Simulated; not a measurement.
# Calculated records

```json
{"subject": "Li3Al8Au (Au on 11 % of the Al sites, one arrangement): unfolded bands", "lattice_ang": [[-3.993, 3.993, 3.993], [-3.993, -3.993, -3.993], [0.0, -7.986, 3.993]], "atoms": [["Al", 0.4217, 0.5836, 0.6677], ["Al", 0.5838, 0.4196, 0.331], ["Al", 0.915, 0.0832, 0.6676], ["Al", 0.7471, 0.2482, 0.0006], ["Au", 0.0976, 0.9167, 0.3401], ["Al", 0.2509, 0.7482, 0.0009], ["Al", 0.084, 0.4164, 0.8347], ["Al", 0.2477, 0.2478, 0.4985], ["Al", 0.5834, 0.9165, 0.8356], ["Al", 0.4146, 0.0805, 0.1678], ["Al", 0.7558, 0.7578, 0.4895], ["Al", 0.918, 0.5935, 0.1688], ["Al", 0.0023, 0.5023, 0.4996], ["Al", 0.163, 0.3296, 0.1684], ["Al", 0.4995, 0.9997, 0.5008], ["Al", 0.3307, 0.1649, 0.8329], ["Au", 0.6511, 0.8278, 0.1619], ["Al", 0.8354, 0.6675, 0.8315], ["Li", 0.1677, 0.8332, 0.6666], ["Li", 0.3343, 0.6652, 0.3343], ["Li", 0.6661, 0.3356, 0.6634], ["Li", 0.5014, 0.4979, 0.0021], ["Li", 0.8317, 0.1664, 0.3292], ["Li", 0.9972, 0.9977, 0.0066]], "method": "DFT, r2SCAN, plane-wave PAW, default files, scalar-relativistic", "program": "unnamed code", "settings_of_one_run": "cutoff 500 eV, 6×6×4 k-mesh, Fermi-Dirac occupations, smearing width 0.05 eV, photon energies (21.2, 150, 1486.7, 5950, 9251.7) eV, gaussian fwhm 0.15 eV, lorentzian fwhm at zero 0.05 eV, lorentzian slope 0.05 eV per eV, sample temperature 20 K, light unpolarised, analyser angle 90 deg from the beam (unpolarised) or the polarisation (linear), emission gaussian fwhm 0.8 eV, DOS method Gaussian, spectral half width 0.1 eV, supercell matrix ([-1, 1, 1], [-1, -1, -1], [0, -2, 1]), primitive lattice ([3.992982, 0.0, 0.0], [-0.0, 3.992982, 0.0], [0.0, -0.0, 3.992982]) Å, paw", "cost": "2 runs, 16 min in all on 4 threads of Arm Neoverse N1, shared host (the runs of this entry)", "notes": "The structure was built from a prototype and need not be the compound’s stable phase. The program’s warnings: gradients without spin orbit. Spin–orbit coupling is left out, which matters for the heavy atoms here.", "results": {"least_gap_of_the_main_run_on_its_meshes_and_path": "under 0.05 eV or none", "weight_of_the_stored_levels_near_the_edges_6_ev_each_way_at_most_held_by_levels_of_under_half_a_state": "66 %, in 29.8 levels a point", "strongest_listed_peak_within_13_ev_of_the_zero_at_1486p7_ev": "5.7 eV binding, mostly Au 5d", "strongest_listed_peak_within_13_ev_of_the_zero_at_21p2_ev": "5.7 eV binding, mostly Au 5d", "au_5d_centre_of_the_filled_part": "-5.47 eV (9.6 states an atom)"}}
```

[Logs are printed without paths, hosts, clocks, repeated set-up lines and the standing remarks that a program may print on its own settings, such as how far it seeks lower states.]

[Hosts, paths, dates, database ids (printed as entryN), source tags and the programs' standing remarks are cut or masked in the printed files.]

[Maps of the electrostatic potential energy from the program leave out the sawtooth potential of an applied field or a dipole correction, so their vacuum need not be flat; work functions include it.]
